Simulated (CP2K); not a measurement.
Consider cyanocyclopropane at its PBE geometry (Å).

```xyz
10

N     2.8002   -0.3582   -0.0798
C     1.6824   -0.2242    0.2251
C     0.3040   -0.0571    0.5896
C    -0.7821   -0.6469   -0.3046
C    -0.5893    0.8401   -0.2612
H     0.1196   -0.0630    1.6637
H    -0.4500   -1.1812   -1.1919
H    -1.6432   -1.0785    0.2017
H    -0.1265    1.3224   -1.1194
H    -1.3151    1.4466    0.2768
```

Method: CP2K XAS_TDP, all-electron GAPW, PBEh(45%), aug-cc-pVDZ, TDA, GW2X-corrected core level, no relativity.

Question: Predict the bright core excitations at the C K edge.

Leading lines: C2 289.02 eV, C3 290.58 eV and C4 290.20 eV. The leading line of an atom is its first one with 35 % of the strongest within 2.5 eV of its lowest line over the strength cut. Core ionisation energies at this level: C3 293.32, C4 292.82 and C2 293.71 eV.

The first six lines of each atom with a strength over 0.0015:

```
                               atom  energy (eV)  states  strength, one atom  above the computed threshold
             C2 (bonded to C and N)       289.02       1              0.0524                              
                                          289.19       1              0.0535                              
                                          292.76       2              0.0039                              
                                          293.64       1              0.0040                              
                                          294.53       1              0.0044                           yes
                                          294.58       1              0.0038                           yes
           C3 (bonded to 3 C and H)       290.58       1              0.0101                              
                                          290.70       1              0.0135                              
                                          291.77       1              0.0115                              
                                          292.14       1              0.0063                              
                                          293.08       1              0.0228                              
                                          293.13       1              0.0048                              
C4 (bonded to 2 C and 2 H), 2 alike       290.20       1              0.0332                              
                                          290.43       1              0.0119                              
                                          290.87       1              0.0152                              
                                          291.55       1              0.0038                              
                                          292.02       1              0.0035                              
                                          292.60       1              0.0075
```

Lines are vertical, at one geometry, with no vibrational structure. GW2X ionisation energies and lines can be off by 1 to 2 eV either way, and a good line position may hide errors that cancel. These values hold no scalar relativity, about 0.1 eV for C 1s. Rydberg lines, and the discretised continuum above threshold, depend on the basis and the box.

Measured cost: 27 s on 2 threads of Arm Neoverse V1, shared host (CP2K, core-level spectrum, PBEh(45%), all-electron, C4H5N, 10 atoms, basis aug-cc-pVDZ).

[Banner, clock and machine lines of the logs are left out without a mark of their own.]

[Logs are printed without paths, hosts, clocks, repeated set-up lines and the standing remarks that a program may print on its own settings, such as how far it seeks lower states.]

[Hosts, paths, dates, database ids (printed as entryN), source tags and the programs' standing remarks are cut or masked in the printed files.]
